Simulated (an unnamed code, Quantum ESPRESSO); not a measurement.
# Ir(111), 4 layers, one monolayer of Na on fcc sites: capacitance across a vacuum gap, part 5 of 6

Aim: potential against charge for Ir(111), 4 layers, one monolayer of Na on fcc sites facing a metal electrode, and the capacitance that follows.

Quantum ESPRESSO 7.5; plane-wave DFT, PBE, GBRV ultrasoft pseudopotentials; geometry by the unnamed code with PAW datasets.

So far. Step 8 (Ground state: charge 0.0383 e): Gauss's law asks for a slope of 180.95 q/A = 1.085 eV/Å in the gap; the run gives 1.084. Step 10 (SCF with pw.x: constant Fermi level -5.0 eV): The message: “c_bands (1): too many bands are not converged”. The eigensolver gave up; a looser start, smaller mixing or the cg solver usually get past it.

**11. Self-consistent run: constant Fermi level -4.5 eV**

mu1.in reads:

```
&control
  prefix = 'mu1'
  outdir = './out'
  pseudo_dir = './pseudo'
  calculation = 'scf'
  tprnfor = .true.
/
&system
  ibrav = 0
  nat = 5
  ntyp = 2
  ecutwfc = 40
  ecutrho = 200
  occupations = 'smearing'
  smearing = 'mv'
  degauss = 0.02
  assume_isolated = 'esm'
  esm_bc = 'bc3'
  lgcscf = .true.
  gcscf_mu = -4.5
  gcscf_conv_thr = 0.001
/
&electrons
  conv_thr = 1e-09
  mixing_beta = 0.2
  electron_maxstep = 160
  mixing_mode = 'TF'
  diagonalization = 'rmm-davidson'
  diago_rmm_conv = .false.
  diago_full_acc = .true.
/
ATOMIC_SPECIES
  Ir  192.2170  ir_pbe_v1.2.uspp.F.UPF
  Na  22.9898  na_pbe_v1.5.uspp.F.UPF
CELL_PARAMETERS angstrom
  2.71529003979442 0.00000000000000 0.00000000000000
  1.35764501989721 2.35151015310483 0.00000000000000
  0.00000000000000 0.00000000000000 24.65107510110000
ATOMIC_POSITIONS crystal
  Ir  -0.000000000000 -0.000000000000 -0.119809814509
  Ir  0.333333333333 0.333333333333 -0.029873573409
  Ir  0.666666666667 0.666666666667 0.060423022487
  Ir  -0.000000000000 -0.000000000000 0.150755319044
  Na  0.333333333333 0.333333333333 0.256128412632
K_POINTS automatic
  12 12 1 0 0 0
```

Run with:

```bash
$ OMP_NUM_THREADS=1 mpirun -n 4 pw.x -nk 4 -in mu1.in > mu1.out
```

Output:

```text
[banner, memory and clock lines left out]
Program PWSCF v.7.5 starts

          URL

     Message from routine iosys:
     eigenvalues have to be converged: diago_rmm_conv=.TRUE.
     Message from routine setup:
     using ibrav=0 with symmetry is DISCOURAGED, use correct ibrav instead

     G-vector sticks info

     bravais-lattice index     =            0
     lattice parameter (alat)  =       5.1312  a.u.
     unit-cell volume          =    1062.1737 (a.u.)^3
     number of atoms/cell      =            5
     number of atomic types    =            2
     number of electrons       =        69.00
     number of Kohn-Sham states=           42
     kinetic-energy cutoff     =      40.0000  Ry
     charge density cutoff     =     200.0000  Ry
     scf convergence threshold =      1.0E-09
     mixing beta               =       0.2000
     number of iterations used =            8  TF        mixing
     Exchange-correlation=  SLA  PW   PBX  PBC
                           (   1   4   3   4   0   0   0)

     Effective Screening Medium Method
     Boundary Conditions: Vacuum-Slab-Metal
     total charge in unit cell        =   0.0000
     grid points for fit at edges     =        4

     >>>>> Grand-Canonical SCF is activated <<<<<
     Initial Total Charge  =     0.000000 e
     Target Fermi Energy   =    -4.500000 eV
     Thr. of Fermi Energy  =     0.001000 eV
     Wave-shift of Kerker  =     0.400000 bohr^-1
     Wave-shift of Hartree =     1.500000 bohr^-1
     Mixing Rate of Fermi  =     0.050000

     celldm(1)=   5.131155  celldm(2)=   0.000000  celldm(3)=   0.000000
     celldm(4)=   0.000000  celldm(5)=   0.000000  celldm(6)=   0.000000

     crystal axes: (cart. coord. in units of alat)
               a(1) = (   1.000000   0.000000   0.000000 )
               a(2) = (   0.500000   0.866025   0.000000 )
               a(3) = (   0.000000   0.000000   9.078616 )

     reciprocal axes: (cart. coord. in units 2 pi/alat)
               b(1) = (  1.000000 -0.577350  0.000000 )
               b(2) = (  0.000000  1.154701  0.000000 )
               b(3) = (  0.000000  0.000000  0.110149 )

     PseudoPot. # 1 for Ir read from file:
     ./pseudo/ir_pbe_v1.2.uspp.F.UPF
     Pseudo is Ultrasoft + core correction, Zval = 15.0
     Generated by new atomic code, or converted to UPF format
     Using radial grid of  983 points,  7 beta functions with:
                l(1) =   0
                l(2) =   0
                l(3) =   1
                l(4) =   1
                l(5) =   1
                l(6) =   2
                l(7) =   2
     Q(r) pseudized with  8 coefficients,  rinner =    1.400   1.400   1.400
                                                       1.400   1.400

     PseudoPot. # 2 for Na read from file:
     ./pseudo/na_pbe_v1.5.uspp.F.UPF
     Pseudo is Ultrasoft, Zval =  9.0
[...]
5        Na     tau(   5) = (   0.5000000   0.2886751   2.3252915  )

     number of k points=    19  Marzari-Vanderbilt smearing, width (Ry)=  0.0200
                       cart. coord. in units 2pi/alat
        k(    1) = (   0.0000000   0.0000000   0.0000000), wk =   0.0138889
        k(    2) = (   0.0000000   0.0962250   0.0000000), wk =   0.0833333
        k(    3) = (   0.0000000   0.1924501   0.0000000), wk =   0.0833333
        k(    4) = (   0.0000000   0.2886751   0.0000000), wk =   0.0833333
        k(    5) = (   0.0000000   0.3849002   0.0000000), wk =   0.0833333
        k(    6) = (   0.0000000   0.4811252   0.0000000), wk =   0.0833333
        k(    7) = (   0.0000000  -0.5773503   0.0000000), wk =   0.0416667
        k(    8) = (   0.0833333   0.1443376   0.0000000), wk =   0.0833333
        k(    9) = (   0.0833333   0.2405626   0.0000000), wk =   0.1666667
        k(   10) = (   0.0833333   0.3367877   0.0000000), wk =   0.1666667
        k(   11) = (   0.0833333   0.4330127   0.0000000), wk =   0.1666667
        k(   12) = (   0.0833333  -0.6254628   0.0000000), wk =   0.1666667
        k(   13) = (   0.1666667   0.2886751   0.0000000), wk =   0.0833333
        k(   14) = (   0.1666667   0.3849002   0.0000000), wk =   0.1666667
        k(   15) = (   0.1666667  -0.6735753   0.0000000), wk =   0.1666667
        k(   16) = (   0.1666667  -0.5773503   0.0000000), wk =   0.0833333
        k(   17) = (   0.2500000  -0.7216878   0.0000000), wk =   0.0833333
        k(   18) = (   0.2500000  -0.6254628   0.0000000), wk =   0.1666667
        k(   19) = (   0.3333333  -0.5773503   0.0000000), wk =   0.0277778

     Dense  grid:    50819 G-vectors     FFT dimensions: (  24,  24, 216)

     Smooth grid:    36361 G-vectors     FFT dimensions: (  24,  24, 192)

     Initial potential from superposition of free atoms

     starting charge      66.9936, renormalised to      69.0000

     negative rho (up, down):  1.506E+00 0.000E+00
     Starting wfcs are   53 randomized atomic wfcs

     Self-consistent Calculation

     iteration #  1     ecut=    40.00 Ry     beta= 0.20
     Davidson diagonalization with overlap
     ethr =  1.00E-05,  avg # of iterations =126.4

     negative rho (up, down):  1.460E+00 0.000E+00

     total energy              =    -687.68570377 Ry
     estimated scf accuracy    <      27.11413899 Ry

     total charge of GC-SCF    =      -0.09227048 e
     the Fermi energy          =     -31.30874838 eV
                        (error :      26.80874838 eV)

     iteration #  2     ecut=    40.00 Ry     beta= 0.20
     Davidson diagonalization with overlap
     c_bands:  2 eigenvalues not converged
     ethr =  1.00E-05,  avg # of iterations =154.7

     negative rho (up, down):  1.404E+00 0.000E+00

     total energy              =    -783.59056795 Ry
     estimated scf accuracy    <      25.15949123 Ry

     total charge of GC-SCF    =      -0.05632814 e
     the Fermi energy          =      24.25439173 eV
                        (error :      28.75439173 eV)

     iteration #  3     ecut=    40.00 Ry     beta= 0.20
     RMM-DIIS diagonalization

 %%%%%%%%%%%%%%%%%%%%%%%%%%%%%%%%%%%%%%%%%%%%%%%%%%%%%%%%%%%%%%%%%%%%%%%%%%%%%%
     Error in routine c_bands (1):
     too many bands are not converged
 %%%%%%%%%%%%%%%%%%%%%%%%%%%%%%%%%%%%%%%%%%%%%%%%%%%%%%%%%%%%%%%%%%%%%%%%%%%%%%

     stopping ...
[the rest left out]
```

The program stopped the run after its cycles had begun.

The message: “c_bands (1): too many bands are not converged”. The eigensolver gave up; a looser start, smaller mixing or the cg solver usually get past it.

**12. Ground state: between two electrodes with a field of 0.004 Ry/bohr**

bc2 puts electrodes at both ends of the cell; esm_efield times the cell length sets the bias between them, and the slab stays neutral.

bc2.in reads:

```
&control
  prefix = 'bc2'
  outdir = './out'
  pseudo_dir = './pseudo'
  calculation = 'scf'
  tprnfor = .true.
/
&system
  ibrav = 0
  nat = 5
  ntyp = 2
  ecutwfc = 40
  ecutrho = 200
  occupations = 'smearing'
  smearing = 'mv'
  degauss = 0.02
  assume_isolated = 'esm'
  esm_bc = 'bc2'
  esm_efield = 0.004
/
&electrons
  conv_thr = 1e-07
  mixing_beta = 0.4
  electron_maxstep = 120
  mixing_mode = 'local-TF'
/
ATOMIC_SPECIES
  Ir  192.2170  ir_pbe_v1.2.uspp.F.UPF
  Na  22.9898  na_pbe_v1.5.uspp.F.UPF
CELL_PARAMETERS angstrom
  2.71529003979442 0.00000000000000 0.00000000000000
  1.35764501989721 2.35151015310483 0.00000000000000
  0.00000000000000 0.00000000000000 24.65107510110000
ATOMIC_POSITIONS crystal
  Ir  -0.000000000000 -0.000000000000 -0.187969113570
  Ir  0.333333333333 0.333333333333 -0.098032872470
  Ir  0.666666666667 0.666666666667 -0.007736276574
  Ir  -0.000000000000 -0.000000000000 0.082596019982
  Na  0.333333333333 0.333333333333 0.187969113570
K_POINTS automatic
  12 12 1 0 0 0
```

Run with:

```bash
$ OMP_NUM_THREADS=1 mpirun -n 4 pw.x -nk 4 -in bc2.in > bc2.out
```

Output:

```text
[banner, memory and clock lines left out]
Program PWSCF v.7.5 starts
[citation notice left out]

[...]
Message from routine setup:
[...]
bravais-lattice index     =            0
     lattice parameter (alat)  =       5.1312  a.u.
     unit-cell volume          =    1062.1737 (a.u.)^3
     number of atoms/cell      =            5
     number of atomic types    =            2
     number of electrons       =        69.00
     number of Kohn-Sham states=           42
     kinetic-energy cutoff     =      40.0000  Ry
     charge density cutoff     =     200.0000  Ry
     scf convergence threshold =      1.0E-07
     mixing beta               =       0.4000
     number of iterations used =            8  local-TF  mixing
     Exchange-correlation=  SLA  PW   PBX  PBC
                           (   1   4   3   4   0   0   0)

     Effective Screening Medium Method
     Boundary Conditions: Metal-Slab-Metal
     total charge in unit cell        =   0.0000
     field strength                   =   0.0040 Ry/a.u.
     grid points for fit at edges     =        4

[...]
PseudoPot. # 1 for Ir read from file:
     ./pseudo/ir_pbe_v1.2.uspp.F.UPF
     Pseudo is Ultrasoft + core correction, Zval = 15.0
     Generated by new atomic code, or converted to UPF format
     Using radial grid of  983 points,  7 beta functions with:
                l(1) =   0
                l(2) =   0
                l(3) =   1
                l(4) =   1
                l(5) =   1
                l(6) =   2
                l(7) =   2
     Q(r) pseudized with  8 coefficients,  rinner =    1.400   1.400   1.400
                                                       1.400   1.400

     PseudoPot. # 2 for Na read from file:
     ./pseudo/na_pbe_v1.5.uspp.F.UPF
     Pseudo is Ultrasoft, Zval =  9.0
     Generated by new atomic code, or converted to UPF format
     Using radial grid of  819 points,  5 beta functions with:
                l(1) =   0
                l(2) =   0
                l(3) =   1
                l(4) =   1
                l(5) =   2
     Q(r) pseudized with  8 coefficients,  rinner =    1.250   1.250   1.250
                                                       1.250   1.250

     atomic species   valence    mass     pseudopotential
     Ir               15.00   192.21700     Ir( 1.00)
     Na                9.00    22.98980     Na( 1.00)

      6 Sym. Ops. (no inversion) found

[...]
number of k points=    19  Marzari-Vanderbilt smearing, width (Ry)=  0.0200
[...]
Dense  grid:    50819 G-vectors     FFT dimensions: (  24,  24, 216)

     Smooth grid:    36361 G-vectors     FFT dimensions: (  24,  24, 192)

     Initial potential from superposition of free atoms

     starting charge      66.9936, renormalised to      69.0000

     negative rho (up, down):  1.515E+00 0.000E+00
     Starting wfcs are   53 randomized atomic wfcs

     Self-consistent Calculation

     iteration #  1     ecut=    40.00 Ry     beta= 0.40
     Davidson diagonalization with overlap
     ethr =  1.00E-02,  avg # of iterations =  5.1

     negative rho (up, down):  1.424E+00 0.000E+00

     total energy              =    -822.85960623 Ry
     estimated scf accuracy    <     186.92859495 Ry

     iteration #  2     ecut=    40.00 Ry     beta= 0.40
[...]
negative rho (up, down):  1.296E+00 0.000E+00

[...]
total energy              =    -821.96754176 Ry
     estimated scf accuracy    <      50.04398945 Ry

     iteration #  3     ecut=    40.00 Ry     beta= 0.40
[...]
negative rho (up, down):  1.290E+00 0.000E+00

[...]
total energy              =    -822.85850327 Ry
     estimated scf accuracy    <       6.51965434 Ry

     iteration #  4     ecut=    40.00 Ry     beta= 0.40
[...]
negative rho (up, down):  1.254E+00 0.000E+00

[...]
total energy              =    -822.30079300 Ry
     estimated scf accuracy    <       3.25719701 Ry

     iteration #  5     ecut=    40.00 Ry     beta= 0.40
[...]
negative rho (up, down):  1.256E+00 0.000E+00

[...]
total energy              =    -822.40177147 Ry
     estimated scf accuracy    <      11.15475293 Ry

     iteration #  6     ecut=    40.00 Ry     beta= 0.40
[...]
negative rho (up, down):  1.401E+00 0.000E+00

[...]
total energy              =    -822.07245960 Ry
     estimated scf accuracy    <       2.61207342 Ry

[...]
iteration # 43     ecut=    40.00 Ry     beta= 0.40
[...]
negative rho (up, down):  1.278E+00 0.000E+00

[...]
total energy              =    -822.32287145 Ry
     estimated scf accuracy    <       0.00000028 Ry

     iteration # 44     ecut=    40.00 Ry     beta= 0.40
[...]
negative rho (up, down):  1.278E+00 0.000E+00

[...]
total energy              =    -822.32290324 Ry
     estimated scf accuracy    <       0.00000015 Ry

     iteration # 45     ecut=    40.00 Ry     beta= 0.40
[...]
negative rho (up, down):  1.278E+00 0.000E+00

[...]
total energy              =    -822.32288464 Ry
     estimated scf accuracy    <       0.00000025 Ry

     iteration # 46     ecut=    40.00 Ry     beta= 0.40
[...]
negative rho (up, down):  1.278E+00 0.000E+00

[...]
End of self-consistent calculation

          k = 0.0000 0.0000 0.0000 (  4485 PWs)   bands (ev):

   -56.6230 -53.3482 -52.9924 -52.7760 -52.7760 -52.7125 -52.7125 -52.4305
   -52.3173 -52.2905 -52.2905 -52.2552 -52.2552 -28.4721 -28.3497 -28.3497
   -13.7437 -12.3576 -11.2065 -11.1049  -7.5735  -7.3620  -7.1004  -7.1004
    -7.0309  -6.9504  -6.9504  -6.4344  -6.4344  -6.3015  -6.3015  -5.8800
    -4.5199  -4.5199  -4.1834  -4.1834  -4.1584  -3.3848  -3.2953  -3.2953
    -2.6369  -2.6369

          k = 0.0000 0.0962 0.0000 (  4501 PWs)   bands (ev):

   -56.6182 -53.3366 -52.9961 -52.8118 -52.7873 -52.7557 -52.7214 -52.4263
   -52.3305 -52.3144 -52.3001 -52.2944 -52.2650 -28.4659 -28.3842 -28.3568
   -13.4747 -12.0939 -10.9367 -10.8389  -7.6893  -7.5251  -7.3012  -7.1286
    -6.8852  -6.8258  -6.7829  -6.6145  -6.3906  -6.2436  -6.0962  -6.0784
    -4.7630  -4.6989  -4.5385  -4.2142  -4.1397  -3.8413  -3.2953  -2.6635
    -2.6189  -1.5613

[...]
the Fermi energy is    -3.3789 ev

!    total energy              =    -822.32290303 Ry
     estimated scf accuracy    <       0.00000005 Ry
     smearing contrib. (-TS)   =      -0.00037606 Ry
     internal energy E=F+TS    =    -822.32252697 Ry

     The total energy is F=E-TS. E is the sum of the following terms:
     one-electron contribution =  -43479.16107987 Ry
     hartree contribution      =   21733.39964981 Ry
     xc contribution           =    -215.90171370 Ry
     ewald contribution        =   21139.34061680 Ry

     convergence has been achieved in  46 iterations

     negative rho (up, down):  1.278E+00 0.000E+00

     Forces acting on atoms (cartesian axes, Ry/au):

     atom    1 type  1   force =     0.00000000    0.00000000    0.00895203
     atom    2 type  1   force =     0.00000000    0.00000000   -0.00867457
     atom    3 type  1   force =     0.00000000    0.00000000    0.00068423
     atom    4 type  1   force =     0.00000000    0.00000000   -0.00126605
     atom    5 type  2   force =     0.00000000    0.00000000    0.00055422

     Total force =     0.012560     Total SCF correction =     0.002117
     SCF correction compared to forces is large: reduce conv_thr to get better values

[...]
```

This step gave:

- Fermi energy: -3.379 eV
- slope of the potential below: -0.07119 eV/Å
- vacuum line at the lower end of the cell, over the Fermi level: 5.914 eV
- slope of the potential above: -0.06964 eV/Å
- vacuum line at the upper end of the cell, over the Fermi level: 3.381 eV

The potential energy, planar mean oscillates, so the rows of the table below give means over windows of 2.28 Å about each position, cut where the curve ends. Its maxima inside the range that stand out by 2 % of the span (Å: eV): -3.5: -1.65, -1.3: -1.86, 0.9: -1.61, 3.4: 1.51, 4.7: 43.8. Its minima: -4.7: -26.7, -2.4: -27.2, -0.2: -27.1, 2.0: -26.8, 3.9: -0.628, 5.5: -1.66.

Electrostatic potential energy of an electron; zero at the Fermi level. Potential energy, planar mean against z; means over each step:

```tsv
z (Å)	potential energy, planar mean (eV)
-11.19	5.83
-8.91	5.67
-6.63	4.25
-4.35	-13.4
-2.07	-13.9
0.21	-13.9
2.49	-12.1
4.77	15.2
7.05	3.06
9.33	3.58
11.61	3.45
```

The set field of 0.103 V/Å over 24.7 Å is a bias of 2.54 V; the two ends of the cell differ by 2.53 eV. The slope in the vacuum is 0.070 eV/Å in size, less than the set field, because the sheet's own dipole step takes up part of the bias.

(Continued in part 6 of 6.)

[Logs are printed without paths, hosts, clocks, repeated set-up lines and the standing remarks that a program may print on its own settings, such as how far it seeks lower states.]

[Hosts, paths, dates, database ids (printed as entryN), source tags and the programs' standing remarks are cut or masked in the printed files.]

[Maps of the electrostatic potential energy from the unnamed code leave out the sawtooth potential of an applied field or a dipole correction, so their vacuum need not be flat; planar profiles and work functions include it.]
